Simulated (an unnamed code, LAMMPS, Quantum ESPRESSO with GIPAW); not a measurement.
# A simulated 17O 3Q-MAS spectrum of Si15F4O28

The model is an amorphous fluorine-doped silica of 47 atoms, Si15F4O28, relaxed by DFT; shifts by GIPAW (PBE, against liquid water), field gradients by PAW. The triple-quantum MAS spectrum is simulated at 11.7 T (67.6 MHz, spin 5/2), sheared, with both axes in ppm so that δ_F1 = δ_iso − (10/17) δ_QIS and the centre of gravity δ_F2 = δ_iso + δ_QIS.

```
ridge  atoms  δ_F1 (ppm)  δ_F2 (ppm)
    1      1       74.58      -18.38
    2      1       74.51        6.66
    3      1       74.07      -19.67
    4      1       73.79       -2.23
    5      1       71.34      -16.04
    6      1       70.62      -24.95
    7      1       70.54        2.51
    8      1       69.82      -25.35
    9      1       69.31       -0.79
   10      1       69.10      -14.26
   11      1       67.99      -26.09
   12      1       67.49       -9.41
   13      1       67.47      -34.67
   14      1       67.22      -18.30
   15      1       67.08        0.83
   16      1       66.99      -11.98
   17      1       66.67      -30.34
   18      1       66.37      -31.28
   19      1       65.82      -16.63
   20      1       65.25      -19.88
   21      1       65.16      -21.51
   22      1       64.88      -27.98
   23      1       64.44      -20.77
   24      1       63.67      -27.80
   25      1       63.21      -16.32
   26      1       62.62      -32.04
   27      1       61.01      -16.94
   28      1       59.89      -30.47
```

**Question.** Find δ_iso and P_Q for each ridge.

δ_iso = (17 δ_F1 + 10 δ_F2) / 27 and δ_QIS = (17/27)(δ_F2 − δ_F1) = −6000 (P_Q/ν0)² ppm, with P_Q = |C_Q| (1 + η²/3)^½.

| ridge | δ_iso (ppm) | P_Q (MHz) | surroundings in the model | mean bond (Å) | bridge angle (°) |
| --- | --- | --- | --- | --- | --- |
| 1 | 40.1 | 6.67 | bridging Si-O-Si | 1.624 | 159 |
| 2 | 49.4 | 5.70 | bridging Si-O-Si | 1.632 | 135 |
| 3 | 39.4 | 6.70 | bridging Si-O-Si | 1.623 | 170 |
| 4 | 45.6 | 6.03 | bridging Si-O-Si | 1.642 | 130 |
| 5 | 39.0 | 6.47 | bridging Si-O-Si | 1.626 | 151 |
| 6 | 35.2 | 6.77 | bridging Si-O-Si | 1.619 | 165 |
| 7 | 45.3 | 5.71 | bridging Si-O-Si | 1.633 | 131 |
| 8 | 34.6 | 6.75 | bridging Si-O-Si | 1.621 | 163 |
| 9 | 43.3 | 5.79 | bridging Si-O-Si | 1.636 | 131 |
| 10 | 38.2 | 6.32 | bridging Si-O-Si | 1.626 | 145 |
| 11 | 33.1 | 6.71 | bridging Si-O-Si | 1.624 | 158 |
| 12 | 39.0 | 6.07 | bridging Si-O-Si | 1.620 | 145 |
| 13 | 29.6 | 6.99 | bridging Si-O-Si | 1.620 | 174 |
| 14 | 35.5 | 6.40 | bridging Si-O-Si | 1.631 | 144 |
| 15 | 42.5 | 5.63 | bridging Si-O-Si | 1.633 | 128 |
| 16 | 37.7 | 6.15 | bridging Si-O-Si | 1.632 | 135 |
| 17 | 30.7 | 6.82 | bridging Si-O-Si | 1.619 | 162 |
| 18 | 30.2 | 6.84 | bridging Si-O-Si | 1.615 | 173 |
| 19 | 35.3 | 6.28 | bridging Si-O-Si | 1.628 | 143 |
| 20 | 33.7 | 6.39 | bridging Si-O-Si | 1.625 | 146 |
| 21 | 33.1 | 6.44 | bridging Si-O-Si | 1.627 | 147 |
| 22 | 30.5 | 6.67 | bridging Si-O-Si | 1.619 | 158 |
| 23 | 32.9 | 6.39 | bridging Si-O-Si | 1.619 | 150 |
| 24 | 29.8 | 6.62 | bridging Si-O-Si | 1.636 | 145 |
| 25 | 33.8 | 6.17 | bridging Si-O-Si | 1.629 | 136 |
| 26 | 27.6 | 6.73 | bridging Si-O-Si | 1.617 | 158 |
| 27 | 32.1 | 6.11 | bridging Si-O-Si | 1.626 | 138 |
| 28 | 26.4 | 6.58 | bridging Si-O-Si | 1.615 | 153 |

The last columns come from the model and can't be read from the spectrum alone. The shares of structural units belong to this one small cell, cooled at 10 K/ps, and are not those of a real glass. In tests on four oxide crystals this set-up gave field gradients 4 to 9 % above those of a second PAW code at oxygen, and 6 % below at Al in corundum. The response used a single k-point, (¼, ¼, ¼). In tests on three oxide cells of about 25 atoms that left errors of 1 to 3.5 ppm on Si and Al, under 1 ppm on B, Li and H and 5 to 12 ppm on O (r.m.s., against a shifted 2×2×2 mesh); other nuclei were not tested. Spans missed by up to 10 ppm on Si and Al and by tens of ppm on O, so none are given for anions. The reference line of 17O has a scatter of 5.0 ppm.

Wall times in the study that this comes from, which may hold more runs than are used here (PBE, Si15O28F4, 47 atoms), on shared hosts:

| program | run | k-mesh | cutoff | hardware | wall time |
| --- | --- | --- | --- | --- | --- |
| unnamed code | SCF and fields at the nuclei | 2×2×2 | 420 eV | 4 threads of Arm Neoverse V1 | 37 s |

Each time is that of one step. Some steps read the files of earlier runs, which need not all be listed here.

[Logs are printed without paths, hosts, clocks, repeated set-up lines and the standing remarks that a program may print on its own settings, such as how far it seeks lower states.]

[Hosts, paths, dates, database ids (printed as entryN), source tags and the programs' standing remarks are cut or masked in the printed files.]

[Where a shifted k mesh is named, it is that of the shielding runs; field gradients and relaxations by the unnamed code can have run on the unshifted mesh.]

[This study's Quantum ESPRESSO runs used a patched development version (8.0dev).]
